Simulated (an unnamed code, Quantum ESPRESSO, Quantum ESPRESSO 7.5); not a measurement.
# W chain with one bond drawn out by 0.6 Å: ballistic transmission

How well does the junction conduct in the ballistic limit? It is: W chain with one bond drawn out by 0.6 Å.

Main program and level: Quantum ESPRESSO 7.5; plane-wave DFT, PBE, JTH PAW pseudopotentials (cross-check by the unnamed code with PAW datasets).

## Step 1: Starting point

The cell holds 14 atoms: 14 W. Cell: a = 7.500 Å, b = 7.500 Å, c = 32.100 Å, α = 90.0°, β = 90.0°, γ = 90.0°. Regions: left lead, 7 atoms (7 W); right lead, 7 atoms (7 W). Vacuum lies along a and b. The structure is stacked along c, and the current runs across the ab planes.

## Step 2: SCF with pw.x

One periodic cell holds a stretch of lead, the junction and more lead; the atoms stay as built.

Input file scf.in:

```
&control
  prefix = 'scf'
  outdir = './out'
  pseudo_dir = './pseudo'
  calculation = 'scf'
  tprnfor = .true.
/
&system
  ibrav = 0
  nat = 14
  ntyp = 1
  ecutwfc = 45
  ecutrho = 360
  occupations = 'smearing'
  smearing = 'mv'
  degauss = 0.01
/
&electrons
  conv_thr = 1e-07
  mixing_beta = 0.25
  electron_maxstep = 120
  mixing_mode = 'local-TF'
/
ATOMIC_SPECIES
  W   183.8400  W.GGA_PBE-JTH.UPF
CELL_PARAMETERS angstrom
  7.50000000000000 0.00000000000000 0.00000000000000
  0.00000000000000 7.50000000000000 0.00000000000000
  0.00000000000000 0.00000000000000 32.10000000000000
ATOMIC_POSITIONS crystal
  W   0.500000000000 0.500000000000 0.000000000000
  W   0.500000000000 0.500000000000 0.070093457944
  W   0.500000000000 0.500000000000 0.140186915888
  W   0.500000000000 0.500000000000 0.210280373832
  W   0.500000000000 0.500000000000 0.280373831776
  W   0.500000000000 0.500000000000 0.350467289720
  W   0.500000000000 0.500000000000 0.420560747664
  W   0.500000000000 0.500000000000 0.509345794393
  W   0.500000000000 0.500000000000 0.579439252336
  W   0.500000000000 0.500000000000 0.649532710280
  W   0.500000000000 0.500000000000 0.719626168224
  W   0.500000000000 0.500000000000 0.789719626168
  W   0.500000000000 0.500000000000 0.859813084112
  W   0.500000000000 0.500000000000 0.929906542056
K_POINTS automatic
  1 1 3 0 0 0
```

On the command line:

```console
OMP_NUM_THREADS=1 mpirun -n 4 pw.x -nk 1 -in scf.in > scf.out
```

The log of the run:

```text
Program PWSCF v.7.5 starts
[citation notice left out]

     Parallel version (MPI & OpenMP), running on       4 processor cores
     Number of MPI processes:                 4
     Threads/MPI process:                     1

     MPI processes distributed on     1 nodes
[...]
Current dimensions of program PWSCF are:
     Max number of different atomic species (ntypx) = 10
     Max number of k-points (npk) =  40000
     Max angular momentum in pseudopotentials (lmaxx) =  4
     file W.GGA_PBE-JTH.UPF: wavefunction(s)  5S 6S 5P 6P 5D 0D renormalized
     Message from routine setup:
     using ibrav=0 with symmetry is DISCOURAGED, use correct ibrav instead

     R & G space division:  proc/nbgrp/npool/nimage =       4
     Subspace diagonalization in iterative solution of the eigenvalue problem:
     a serial algorithm will be used

     Parallelization info
     --------------------
     sticks:   dense  smooth     PW     G-vecs:    dense   smooth      PW
     Min        1438     718    181               351418   124208   15747
     Max        1439     720    182               351431   124218   15760
     Sum        5753    2877    725              1405687   496855   63007

     Using Slab Decomposition

     bravais-lattice index     =            0
     lattice parameter (alat)  =      14.1729  a.u.
     unit-cell volume          =   12184.9615 (a.u.)^3
     number of atoms/cell      =           14
     number of atomic types    =            1
     number of electrons       =       196.00
     number of Kohn-Sham states=          118
     kinetic-energy cutoff     =      45.0000  Ry
     charge density cutoff     =     360.0000  Ry
     scf convergence threshold =      1.0E-07
     mixing beta               =       0.2500
     number of iterations used =            8  local-TF  mixing
     Exchange-correlation= SLA PW PBX PBC
                           (   1   4   3   4   0   0   0)

     celldm(1)=  14.172946  celldm(2)=   0.000000  celldm(3)=   0.000000
     celldm(4)=   0.000000  celldm(5)=   0.000000  celldm(6)=   0.000000

     crystal axes: (cart. coord. in units of alat)
               a(1) = (   1.000000   0.000000   0.000000 )
               a(2) = (   0.000000   1.000000   0.000000 )
               a(3) = (   0.000000   0.000000   4.280000 )

     reciprocal axes: (cart. coord. in units 2 pi/alat)
               b(1) = (  1.000000  0.000000  0.000000 )
               b(2) = (  0.000000  1.000000  0.000000 )
               b(3) = (  0.000000  0.000000  0.233645 )

     PseudoPot. # 1 for W  read from file:
     ./pseudo/W.GGA_PBE-JTH.UPF
     Pseudo is Projector augmented-wave + core cor, Zval = 14.0
     Generated using ATOMPAW code
     Shape of augmentation charge: BESSEL
     Using radial grid of 1121 points,  6 beta functions with:
                l(1) =   0
                l(2) =   0
                l(3) =   1
                l(4) =   1
                l(5) =   2
                l(6) =   2
     Q(r) pseudized with 0 coefficients

     atomic species   valence    mass     pseudopotential
     W                14.00   183.84000     W ( 1.00)

      8 Sym. Ops. (no inversion) found

   Cartesian axes

     site n.     atom                  positions (alat units)
         1        W      tau(   1) = (   0.5000000   0.5000000   0.0000000  )
         2        W      tau(   2) = (   0.5000000   0.5000000   0.3000000  )
         3        W      tau(   3) = (   0.5000000   0.5000000   0.6000000  )
         4        W      tau(   4) = (   0.5000000   0.5000000   0.9000000  )
         5        W      tau(   5) = (   0.5000000   0.5000000   1.2000000  )
         6        W      tau(   6) = (   0.5000000   0.5000000   1.5000000  )
         7        W      tau(   7) = (   0.5000000   0.5000000   1.8000000  )
         8        W      tau(   8) = (   0.5000000   0.5000000   2.1800000  )
         9        W      tau(   9) = (   0.5000000   0.5000000   2.4800000  )
        10        W      tau(  10) = (   0.5000000   0.5000000   2.7800000  )
        11        W      tau(  11) = (   0.5000000   0.5000000   3.0800000  )
        12        W      tau(  12) = (   0.5000000   0.5000000   3.3800000  )
        13        W      tau(  13) = (   0.5000000   0.5000000   3.6800000  )
        14        W      tau(  14) = (   0.5000000   0.5000000   3.9800000  )

     number of k points=     2  Marzari-Vanderbilt smearing, width (Ry)=  0.0100
                       cart. coord. in units 2pi/alat
        k(    1) = (   0.0000000   0.0000000   0.0000000), wk =   0.6666667
        k(    2) = (   0.0000000   0.0000000   0.0778816), wk =   1.3333333

     Dense  grid:  1405687 G-vectors     FFT dimensions: (  90,  90, 375)

     Smooth grid:   496855 G-vectors     FFT dimensions: (  64,  64, 270)

     Estimated max dynamical RAM per process >       1.52 GB

     Estimated total dynamical RAM >       6.08 GB

     Check: negative core charge=   -0.000003

     Initial potential from superposition of free atoms

     starting charge     195.9922, renormalised to     196.0000

     negative rho (up, down):  2.135E-06 0.000E+00
     Starting wfcs are  252 randomized atomic wfcs
     Checking if some PAW data can be deallocated...

     total cpu time spent up to now is       15.4 secs

     per-process dynamical memory:   308.5 Mb

     Self-consistent Calculation

     iteration #  1     ecut=    45.00 Ry     beta= 0.25
     Davidson diagonalization with overlap
     ethr =  1.00E-02,  avg # of iterations =  2.0

     total cpu time spent up to now is       36.0 secs

     total energy              =  -10638.02628699 Ry
     estimated scf accuracy    <       5.63350294 Ry

     iteration #  2     ecut=    45.00 Ry     beta= 0.25
[...]
total energy              =  -10637.87618822 Ry
     estimated scf accuracy    <       1.70821414 Ry

     iteration #  3     ecut=    45.00 Ry     beta= 0.25
[...]
total energy              =  -10637.82176837 Ry
     estimated scf accuracy    <       0.91573859 Ry

     iteration #  4     ecut=    45.00 Ry     beta= 0.25
[...]
total energy              =  -10637.61509369 Ry
     estimated scf accuracy    <       0.54264474 Ry

     iteration #  5     ecut=    45.00 Ry     beta= 0.25
[...]
total energy              =  -10637.66691116 Ry
     estimated scf accuracy    <       0.16788024 Ry

     iteration #  6     ecut=    45.00 Ry     beta= 0.25
[...]
iteration #  8     ecut=    45.00 Ry     beta= 0.25
[...]
total energy              =  -10637.67773264 Ry
     estimated scf accuracy    <       0.00649745 Ry

     iteration #  9     ecut=    45.00 Ry     beta= 0.25
[...]
total energy              =  -10637.67788560 Ry
     estimated scf accuracy    <       0.00505528 Ry

     iteration # 10     ecut=    45.00 Ry     beta= 0.25
[...]
total energy              =  -10637.67810440 Ry
     estimated scf accuracy    <       0.00125560 Ry

     iteration # 11     ecut=    45.00 Ry     beta= 0.25
[...]
total energy              =  -10637.67832373 Ry
     estimated scf accuracy    <       0.00039699 Ry

     iteration # 12     ecut=    45.00 Ry     beta= 0.25
[...]
total energy              =  -10637.67854197 Ry
     estimated scf accuracy    <       0.00014925 Ry

     iteration # 13     ecut=    45.00 Ry     beta= 0.25
[...]
total energy              =  -10637.67859822 Ry
     estimated scf accuracy    <       0.00002470 Ry

     iteration # 14     ecut=    45.00 Ry     beta= 0.25
[...]
total energy              =  -10637.67861255 Ry
     estimated scf accuracy    <       0.00002070 Ry

     iteration # 15     ecut=    45.00 Ry     beta= 0.25
[...]
total energy              =  -10637.67862963 Ry
     estimated scf accuracy    <       0.00000943 Ry

     iteration # 16     ecut=    45.00 Ry     beta= 0.25
[...]
total energy              =  -10637.67863223 Ry
     estimated scf accuracy    <       0.00000299 Ry

     iteration # 17     ecut=    45.00 Ry     beta= 0.25
[...]
total energy              =  -10637.67863292 Ry
     estimated scf accuracy    <       0.00000136 Ry

     iteration # 18     ecut=    45.00 Ry     beta= 0.25
[...]
total energy              =  -10637.67863308 Ry
     estimated scf accuracy    <       0.00000059 Ry

     iteration # 19     ecut=    45.00 Ry     beta= 0.25
[...]
total energy              =  -10637.67863316 Ry
     estimated scf accuracy    <       0.00000023 Ry

     iteration # 20     ecut=    45.00 Ry     beta= 0.25
[...]
total energy              =  -10637.67863318 Ry
     estimated scf accuracy    <       0.00000021 Ry

     iteration # 21     ecut=    45.00 Ry     beta= 0.25
[...]
total energy              =  -10637.67863318 Ry
     estimated scf accuracy    <       0.00000020 Ry

     iteration # 22     ecut=    45.00 Ry     beta= 0.25
[...]
total energy              =  -10637.67863319 Ry
     estimated scf accuracy    <       0.00000016 Ry

     iteration # 23     ecut=    45.00 Ry     beta= 0.25
[...]
End of self-consistent calculation

          k = 0.0000 0.0000 0.0000 ( 62109 PWs)   bands (ev):

   -75.3362 -75.3260 -75.3088 -75.2772 -75.2397 -75.1922 -75.1141 -75.0597
   -75.0084 -74.9254 -74.8800 -74.8394 -74.8103 -74.7912 -41.4580 -41.3306
   -41.1417 -40.8464 -40.5563 -40.1369 -39.7721 -39.6197 -39.6197 -39.6022
   -39.6022 -39.5859 -39.5859 -39.5500 -39.5500 -39.5131 -39.5131 -39.4621
   -39.4621 -39.3860 -39.3860 -39.3186 -39.3186 -39.2559 -39.2559 -39.2504
   -39.1727 -39.1727 -39.1250 -39.1250 -39.0808 -39.0808 -39.0501 -39.0501
   -39.0300 -39.0300 -38.9189 -38.3984 -38.0643 -37.6854 -37.4673 -37.2992
    -6.5410  -6.0767  -5.8020  -4.7724  -4.7724  -4.5855  -4.5855  -4.5315
    -4.3681  -4.3501  -4.3501  -3.8807  -3.8807  -3.6316  -3.5405  -3.5405
    -3.5177  -3.3785  -3.0503  -2.8513  -2.7830  -2.7771  -2.7771  -2.7382
    -2.4601  -2.4601  -2.1251  -2.0972  -2.0492  -2.0222  -1.9679  -1.9406
    -1.8062  -1.7688  -1.7551  -1.7446  -1.7042  -1.6583  -1.6329  -1.4577
    -1.4577  -1.3560  -1.3439  -1.3237  -1.2273  -1.2064  -1.1872  -1.1872
    -0.8330  -0.8184  -0.7429  -0.6562  -0.6408  -0.5213  -0.2601  -0.2506
    -0.2183  -0.2183  -0.0779  -0.0685  -0.0133  -0.0133

          k = 0.0000 0.0000 0.0779 ( 62014 PWs)   bands (ev):

   -75.3353 -75.3281 -75.3063 -75.2796 -75.2376 -75.1935 -75.1130 -75.0610
   -75.0076 -74.9259 -74.8794 -74.8398 -74.8101 -74.7913 -41.4565 -41.3367
   -41.1284 -40.8703 -40.5208 -40.1825 -39.7194 -39.6192 -39.6192 -39.6046
   -39.6046 -39.5819 -39.5819 -39.5542 -39.5542 -39.5094 -39.5094 -39.4645
   -39.4645 -39.3844 -39.3844 -39.3201 -39.3201 -39.3127 -39.2547 -39.2547
   -39.1737 -39.1737 -39.1239 -39.1239 -39.0815 -39.0815 -39.0497 -39.0497
   -39.0301 -39.0301 -38.8578 -38.4493 -38.0223 -37.7143 -37.4516 -37.3034
    -6.5069  -6.2265  -5.5395  -5.0014  -4.7672  -4.7672  -4.6068  -4.6068
    -4.3048  -4.3048  -3.9643  -3.9643  -3.8389  -3.6277  -3.5338  -3.4169
    -3.4169  -3.3454  -3.2594  -3.1179  -2.9649  -2.9649  -2.6623  -2.4389
    -2.2370  -2.2370  -2.1876  -2.1218  -2.0941  -2.0627  -2.0351  -2.0149
    -1.9411  -1.9148  -1.8166  -1.7906  -1.7237  -1.7237  -1.5921  -1.5689
    -1.4313  -1.4086  -1.3872  -1.1365  -1.1182  -1.0567  -0.9163  -0.9163
    -0.9163  -0.8991  -0.7478  -0.5793  -0.5662  -0.4536  -0.4536  -0.3265
    -0.3235  -0.3151  -0.0205  -0.0127   0.0458   0.1677

     the Fermi energy is    -1.3643 ev

!    total energy              =  -10637.67863312 Ry
     total all-electron energy =    -10637.678633 Ry
     estimated scf accuracy    <       0.00000009 Ry
     smearing contrib. (-TS)   =      -0.00263878 Ry
     internal energy E=F+TS    =  -10637.67599434 Ry

     The total energy is F=E-TS. E is the sum of the following terms:
     one-electron contribution =   -2557.83566684 Ry
     hartree contribution      =    1328.49802346 Ry
     xc contribution           =    -392.80002019 Ry
     ewald contribution        =    -296.58961324 Ry
     one-center paw contrib.   =   -8718.94871754 Ry

     convergence has been achieved in  23 iterations

     Forces acting on atoms (cartesian axes, Ry/au):

     atom    1 type  1   force =     0.00000000    0.00000000    0.02878085
     atom    2 type  1   force =     0.00000000    0.00000000   -0.02634789
     atom    3 type  1   force =     0.00000000    0.00000000    0.01551900
     atom    4 type  1   force =     0.00000000    0.00000000    0.00787348
     atom    5 type  1   force =     0.00000000    0.00000000   -0.05728919
     atom    6 type  1   force =     0.00000000    0.00000000    0.15959275
     atom    7 type  1   force =     0.00000000    0.00000000   -0.02688925
     atom    8 type  1   force =     0.00000000    0.00000000    0.02681598
     atom    9 type  1   force =     0.00000000    0.00000000   -0.15953000
     atom   10 type  1   force =     0.00000000    0.00000000    0.05738734
     atom   11 type  1   force =     0.00000000    0.00000000   -0.00788850
     atom   12 type  1   force =     0.00000000    0.00000000   -0.01556642
     atom   13 type  1   force =     0.00000000    0.00000000    0.02647780
     atom   14 type  1   force =     0.00000000    0.00000000   -0.02893596

     Total force =     0.250211     Total SCF correction =     0.000582

[...]
=------------------------------------------------------------------------------=
   JOB DONE.
=------------------------------------------------------------------------------=
```

The job ended after 8 min (4 MPI ranks of Arm Neoverse N1, shared host; peak memory 5.6 GiB; 32 min of CPU time).

This step gave:

| Property | Result |
| --- | --- |
| free energy | -144732.9910 eV |
| Fermi energy | -1.364 eV |

The program's own clock; routines nest. Time by routine:

```
     routine  wall time (s)  calls
       PWSCF            480      1
   electrons          457.8      1
     c_bands          266.1     23
     cegterg          259.3     46
       h_psi          139.9    196
        fftw          86.62  29964
    sum_band          85.37     23
    vloc_psi          81.56    196
        newd          52.65     24
      calbec          43.09    250
h_psi:calbec          28.52    196
  add_vuspsi          28.47    196
       s_psi           28.4    196
     PAW_pot          26.24     24
```

The run needed 23 iterations to bring the estimated error under 1e-07 Ry; the largest force on any atom, held or free, is 4.10 eV/Å.

(Part 1 of 4 ends here.)

[Logs are printed without paths, hosts, clocks, repeated set-up lines and the standing remarks that a program may print on its own settings, such as how far it seeks lower states.]

[Hosts, paths, dates, database ids (printed as entryN), source tags and the programs' standing remarks are cut or masked in the printed files.]

[Maps of the electrostatic potential energy from the unnamed code leave out the sawtooth potential of an applied field or a dipole correction, so their vacuum need not be flat; planar profiles and work functions include it.]
